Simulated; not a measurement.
# Li(100): dipole of the cell against applied field, fitted and tested on a withheld row

System: Li(100), 5 Li in the cell. Cell as run: a = 3.490, b = 3.490, c = 24.980 Å, angles 90.0, 90.0, 90.0°, 5 atoms. From the study “How Li(100) screens a field”.

Method: plane-wave DFT, PBE, built-in PAW; screening of a field by a metal slab. The program's warnings: xc potential rough in thin density. The atoms are held at bulk positions with the tabulated experimental lattice constant.

Results; the value marked ? is withheld:

```csv
applied field (V/Å),dipole of the cell (e·Å)
-0.1,-0.0738
-0.03,?
0,0.0000
0.03,0.0221
0.1,0.0738
0.15,0.1107
```

**Question.** Fit the rows given and predict the dipole of the cell at applied field = -0.03 V/Å.

**Law.** In a weak field the induced dipole is proportional to the field, so the points should lie on a straight line whose intercept is the permanent dipole. In symbols, p = c0 + c1 F, with dipole of the cell in e·Å.

**Fit.** Least squares on 5 rows: the means are 0.036 for F and 0.02656 for the value; the sums about the means are Sxx = 0.03692 and Sxy = 0.0272472. So c1 = Sxy/Sxx = 0.738007 and c0 = 0.02656 − c1 × 0.036 = -8.2340e-6.

```csv
applied field (V/Å),computed,fit,computed − fit
-0.1,-0.0738,-0.07381,0.00001
0,0.0000,-0.00001,0.00001
0.03,0.0221,0.02213,-0.00003
0.1,0.0738,0.07379,0.00001
0.15,0.1107,0.11069,0.00001
```

The slope, 0.738 e Å²/V, is the response of the cell; times 14.40 eV Å it is a polarisability volume α of 10.6 Å³. Over the cell's area of 12.18 Å², 4πα/A = 11 Å, which in a slab model is d (1 − 1/ε).

**Prediction.** At applied field = -0.03 V/Å the law predicts -0.02215 e·Å. The computed value is -0.0221 e·Å, within one unit of its last digit of the prediction. The row lies between fitted rows, so this is an interpolation. The miss is of the size of the rounding of the printed values.

Wall times in the study that this comes from, which may hold more runs than are used here (SCF, PBE, Li, 5 atoms, k-mesh 14×14×1, cutoff 420 eV): 6 runs, 13 to 16 s each, on 2 threads of Arm Neoverse N1, shared host.

[Logs are printed without paths, hosts, clocks, repeated set-up lines and the standing remarks that a program may print on its own settings, such as how far it seeks lower states.]

[Hosts, paths, dates, database ids (printed as entryN), source tags and the programs' standing remarks are cut or masked in the printed files.]

[Maps of the electrostatic potential energy from the program leave out the sawtooth potential of an applied field or a dipole correction, so their vacuum need not be flat; planar profiles and work functions include it.]
